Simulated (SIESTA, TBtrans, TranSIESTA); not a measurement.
# Cr chain with one bond drawn out by 1.5 Å: electron transport, part 6 of 6

How much does the conductance of Cr chain with one bond drawn out by 1.5 Å change when one lead's moments are turned? The current runs along the third cell vector; the first and last atoms are layers of the leads.

SIESTA 5.4.2, TranSIESTA 5.4.2 and TBtrans 5.4.2; LDA, numerical atomic orbitals (DZP), PseudoDojo norm-conserving files converted to PSML; Green functions with half-infinite leads (the session's first sound run).

So far, conductance (G₀): step 4 (T(E) at 0 V, case parallel) 0.826; step 12 (other starting moments, case antiparallel) 0.689.

### Step 15. Self-consistent junction under bias, case antiparallel, bias 0.4 V

This step: LDA, numerical atomic orbitals (DZP), PseudoDojo norm-conserving files converted to PSML; open system by non-equilibrium Green functions (TranSIESTA 5.4.2).

Moments antiparallel. The bias moves on to 0.4 V from the last converged density.

Input file DEV.fdf:

```
SystemLabel DEV
NumberOfAtoms 12
NumberOfSpecies 1
%block ChemicalSpeciesLabel
  1 24 Cr
%endblock ChemicalSpeciesLabel
LatticeConstant 1.0 Ang
%block LatticeVectors
  9.000000 0.000000 0.000000
  0.000000 9.000000 0.000000
  0.000000 0.000000 30.300000
%endblock LatticeVectors
AtomicCoordinatesFormat Ang
%block AtomicCoordinatesAndAtomicSpecies
  4.500000 4.500000 1.200000 1
  4.500000 4.500000 3.600000 1
  4.500000 4.500000 6.000000 1
  4.500000 4.500000 8.400000 1
  4.500000 4.500000 10.800000 1
  4.500000 4.500000 13.200000 1
  4.500000 4.500000 17.100000 1
  4.500000 4.500000 19.500000 1
  4.500000 4.500000 21.900000 1
  4.500000 4.500000 24.300000 1
  4.500000 4.500000 26.700000 1
  4.500000 4.500000 29.100000 1
%endblock AtomicCoordinatesAndAtomicSpecies
%block DM.InitSpin
  1 4.00
  2 4.00
  3 4.00
  4 4.00
  5 4.00
  6 4.00
  7 -4.00
  8 -4.00
  9 -4.00
  10 -4.00
  11 -4.00
  12 -4.00
%endblock DM.InitSpin
XC.Functional LDA
XC.Authors PW92
PAO.BasisSize DZP
PAO.EnergyShift 0.01 Ry
PAO.SplitNorm 0.15
Mesh.Cutoff 300 Ry
ElectronicTemperature 300 K
Spin polarized
MaxSCFIterations 120
SCF.MustConverge true
SCF.DM.Tolerance 0.002
SCF.H.Tolerance 0.03 eV
TS.SCF.DM.Tolerance 0.0001
TS.SCF.H.Tolerance 3.675e-04 Ry
SCF.Mixer.Method Pulay
SCF.Mixer.Weight 0.05
SCF.Mixer.History 4
WriteMullikenPop 1
%block kgrid.MonkhorstPack
  1 0 0 0.0
  0 1 0 0.0
  0 0 5 0.0
%endblock kgrid.MonkhorstPack
%block TS.Elecs
  Left
  Right
%endblock TS.Elecs
%block TS.Elec.Left
  HS ELEC.TSHS
  DM-init bulk
  chemical-potential Left
  semi-inf-direction -A3
  electrode-position 1
  bulk true
  Eta 0.0001 eV
  Out-of-core true
  tbt.Out-of-core false
%endblock TS.Elec.Left
%block TS.Elec.Right
  HS ELECR.TSHS
  DM-init bulk
  chemical-potential Right
  semi-inf-direction +A3
  electrode-position end -1
  bulk true
  Eta 0.0001 eV
  Out-of-core true
  tbt.Out-of-core false
%endblock TS.Elec.Right
%block TS.ChemPots
  Left
  Right
%endblock TS.ChemPots
%block TS.ChemPot.Left
  mu V/2
  contour.eq
    begin
      C-Left
      T-Left
    end
%endblock TS.ChemPot.Left
%block TS.Contour.C-Left
  part circle
  from -90.0 eV + V/2 to -10 kT + V/2
  points 40
  method g-legendre
%endblock TS.Contour.C-Left
%block TS.Contour.T-Left
  part tail
  from prev to inf
  points 10
  method g-fermi
%endblock TS.Contour.T-Left
%block TS.ChemPot.Right
  mu -V/2
  contour.eq
    begin
      C-Right
      T-Right
    end
%endblock TS.ChemPot.Right
%block TS.Contour.C-Right
  part circle
  from -90.0 eV - V/2 to -10 kT - V/2
  points 40
  method g-legendre
%endblock TS.Contour.C-Right
%block TS.Contour.T-Right
  part tail
  from prev to inf
  points 10
  method g-fermi
%endblock TS.Contour.T-Right
TS.Elecs.Neglect.Principal true
TS.Contours.Eq.Pole 2.5 eV
%block TS.Contours.nEq
  neq
%endblock TS.Contours.nEq
%block TS.Contour.nEq.neq
  part line
  from -|V|/2 - 5 kT to |V|/2 + 5 kT
  delta 0.02 eV
  method mid-rule
%endblock TS.Contour.nEq.neq
SaveElectrostaticPotential true
DM.UseSaveDM true
SolutionMethod transiesta
TS.Voltage 0.4 eV
TS.SCF.dQ.Converge false
TS.Contours.nEq.Eta 0.005 eV
```

On the command line:

```console
OMP_NUM_THREADS=1 mpirun -n 4 siesta DEV.fdf > antiparallel.scf0.4.out
```

The log of the run:

```text
[...]
initatomlists: Number of atoms, orbitals, and projectors:     12   228   216
siesta: k-grid: Number of k-points = 3
ts: Voltage                                         =    0.4000 Volts
Attempting to read DM, EDM from TSDE file... Succeeded...
InitMesh: MESH = 96 x 96 x 320 = 2949120
[...]
iscf     Eharris(eV)        E_KS(eV)     FreeEng(eV)     dDmax    Ef(eV) dHmax(eV)
[...]
ts-scf:   11   -36003.648745   -36003.648186   -36003.648186  0.000193 -3.569498  0.004707
ts-q:    55.262    55.295     0.693    55.295     0.700 -0.489E-01  0.103E+00
[...]
ts-q:    55.262    55.295     0.693    55.295     0.701 -0.489E-01  0.105E+00
ts-scf:   14   -36003.649151   -36003.647732   -36003.647732  0.000087 -3.569498  0.002003
[...]
SCF Convergence by DM+H criterion
max |DM_out - DM_in|         :     0.0000866571
max |H_out - H_in|      (eV) :     0.0020031855
     Q(TS) - Q(dev)          :    -0.0488609296
SCF cycle converged after 14 iterations
Total charge                  [Q]  :     84.02789     83.92325    167.95114
Excess charge                [dQ]  : -4.88609E-02
siesta:         Total =  -28971.162897
siesta:         Fermi =      -3.569498
dhscf: Vacuum level (max, mean) =    0.258146   -0.041152 eV
Job completed
```

Run time: 40 s. Hardware: 4 MPI ranks of Intel Xeon Platinum 8259CL at 2.50GHz (Skylake/Cascade Lake), shared host; peak memory 1.1 GiB.

Electrostatic, mean over the points within 1.5 Å of the atoms' projections. Potential energy less that at 0 V, bias 0.4 V against z:

z (Å), potential energy less that at 0 V, bias 0.4 V (eV) and a bar from the least value:
```
        0      0.200 ##############################
        1      0.196 ##############################
        2      0.193 #############################
        3      0.189 #############################
        4      0.186 #############################
        5      0.183 #############################
        6      0.183 #############################
        7      0.186 #############################
        8      0.196 ##############################
        9      0.188 #############################
       10      0.181 #############################
       11      0.170 ############################
       12      0.101 #######################
       13      0.141 ##########################
       14      0.137 #########################
       15      0.021 #################
       16     -0.108 #######
       17     -0.154 ###
       18     -0.111 #######
       19     -0.156 ###
       20     -0.194 
       21     -0.182 #
       22     -0.200 
       23     -0.190 #
       24     -0.185 #
       25     -0.185 #
       26     -0.186 #
       27     -0.189 #
       28     -0.193 #
       29     -0.196 
       30     -0.200
```

The open region is not held to a fixed charge; it ends 0.049 electron under neutrality, which can shift levels.

### Step 16. Transmission and current under bias, case antiparallel, bias 0.4 V

This step: LDA, numerical atomic orbitals (DZP), PseudoDojo norm-conserving files converted to PSML; open system by non-equilibrium Green functions (TBtrans 5.4.2).

Input file TBT.fdf:

```
TS.Voltage 0.4 eV
%block TBT.k
  1 0 0 0.0
  0 1 0 0.0
  0 0 1 0.0
%endblock TBT.k
%block TBT.Contour.line
  from -2.0125 eV to 2.0125 eV
  delta 0.025 eV
  method mid-rule
%endblock TBT.Contour.line
TBT.T.Bulk true
TBT.DOS.Gf true
TBT.T.Eig 3
TBT.Elecs.Eta 0.0001 eV
TBT.DOS.A true
TBT.Current.Orb true
%include DEV.fdf
```

On the command line:

```console
OMP_NUM_THREADS=1 mpirun -n 4 tbtrans TBT.fdf > antiparallel.tbt0.4.out
```

The log of the run:

```text
[set-up: chosen lines alone; mixer, timer, moment and ruler lines and repeats of a warning are left out throughout]
                           *  WELCOME TO TBtrans  *
reinit: Reading from file TBT.fdf
reinit: System Label: DEV
tbt: Number of transport k-points = 1
tbt: Electronic temperature (reference)             =  300.0000 K
tbt: Voltage                                        =    0.4000 Volts
tbt:           >> Electrodes <<
tbt: >> Left
tbt:   Chemical shift                               =    0.200000 eV
tbt:   Electronic temperature                       =  300.000000 K
[...]
Left principal cell is perfect!
 Right principal cell is perfect!
Region (4): [A]-device
  [ 5 -- 8 ]
  [ 1 -- 4 ]
  [ 5 -- 7 ]
  [ 9 -- 12 ]
  [ 6 -- 8 ]
Region (3): [TRI] device region
tbt: [memory] sum of electrode and sparse: 1.022 MB
tbt: Estimated file size of DEV.TBT_UP.nc: 2.563 MB
[...]
Currents (ensure entire Fermi function window):
Left -> Right, V [V] / I [A]: 0.400000     V / 0.107821E-04 A
Left -> Right, V [V] / P [W]: 0.400000     V / -.209031E-05 W
[...]
tbt: Estimated file size of DEV.TBT_DN.nc: 2.563 MB
[...]
Currents (ensure entire Fermi function window):
Left -> Right, V [V] / I [A]: 0.400000     V / 0.105242E-04 A
Left -> Right, V [V] / P [W]: 0.400000     V / -.203372E-05 W
```

Elapsed: 9 s, on 4 MPI ranks; peak memory 0.22 GiB.

Each spin; bias 0.4 V. The transmission by energy, zero at the mean Fermi level:

| energy (eV) | up | down |
| --- | --- | --- |
| -2.000 | 0.0751 | 1.0e-5 |
| -1.800 | 0.129 | 0.0756 |
| -1.600 | 0.193 | 0.152 |
| -1.400 | 0.263 | 0.230 |
| -1.200 | 0.335 | 0.306 |
| -1.000 | 0.404 | 0.378 |
| -0.800 | 0.471 | 0.445 |
| -0.600 | 0.533 | 0.507 |
| -0.400 | 0.592 | 0.563 |
| -0.200 | 0.647 | 0.620 |
| 0.000 | 0.682 | 0.679 |
| 0.200 | 0.757 | 0.738 |
| 0.400 | 0.814 | 0.794 |
| 0.600 | 0.863 | 0.847 |
| 0.800 | 0.908 | 0.894 |
| 1.000 | 0.946 | 0.934 |
| 1.200 | 0.978 | 0.968 |
| 1.400 | 1.00 | 0.993 |
| 1.600 | 1.02 | 1.00 |
| 1.800 | 1.01 | 0.992 |
| 2.000 | 1.00 | 0.945 |

The current is 21.3 μA for both spins, so I/V is 0.687 G0. TBtrans prints each spin apart.

### Step 17. The I-V curve, case antiparallel

This step: LDA, numerical atomic orbitals (DZP), PseudoDojo norm-conserving files converted to PSML; open system by non-equilibrium Green functions (SIESTA post-processed).

The current through one cell, both spins by bias:

| bias (V) | self-consistent (μA) | from the zero-bias transmission (μA) |
| --- | --- | --- |
| 0.000 | 0 | 0 |
| 0.200 | 10.6 | 10.7 |
| 0.400 | 21.3 | 21.3 |

### Step 18. Magnetoresistance

This step: magnetoresistance from the two alignments (SIESTA post-processed).

The two alignments give the magnetoresistance, (G parallel − G antiparallel) / G antiparallel.

This step gave:

* conductance, parallel: 0.8263 G₀
* conductance, antiparallel: 0.6888 G₀
* magnetoresistance: 19.95 %

### Step 19. Outcome

```
conductance, parallel          : 0.826 G₀
conductance, antiparallel      : 0.689 G₀
current at 0.4 V, parallel     : 23.3 μA
current at 0.4 V, antiparallel : 21.3 μA
magnetoresistance              : 19.9 %
```

**Reading.** Turning one lead's moments takes the conductance from 0.826 to 0.689 G0, a magnetoresistance of (0.8263 − 0.6888) / 0.6888 = 19.9 %. In the case parallel the junction passes 41 % of what the lead's channels allow. Its spin polarisation (up − down)/(up + down) at the Fermi level is 24 %, and it runs from 23 to 24 % within 0.08 eV. At 0.4 V the self-consistent current is 0.92 times what the zero-bias transmission gives. The geometry stands as built, unrelaxed; at zero bias the first case bears forces up to 2.2 eV/Å on atoms away from the electrode layers. The leads are evenly spaced chains of single atoms, an idealisation: real ones can dimerise or buckle. Moments are collinear throughout. Of the session's 18 records, 1 is not shown: repeated electrode runs and relaxations, cycles of the same form as earlier ones, some side tests of settings, or summaries that rest on unsound runs.

[Logs are printed without paths, hosts, clocks, repeated set-up lines and the standing remarks that a program may print on its own settings, such as how far it seeks lower states.]

[Hosts, paths, dates, database ids (printed as entryN), source tags and the programs' standing remarks are cut or masked in the printed files.]

[The hand estimate by Mott's formula is printed only where it lies within 25 % of the full integral.]
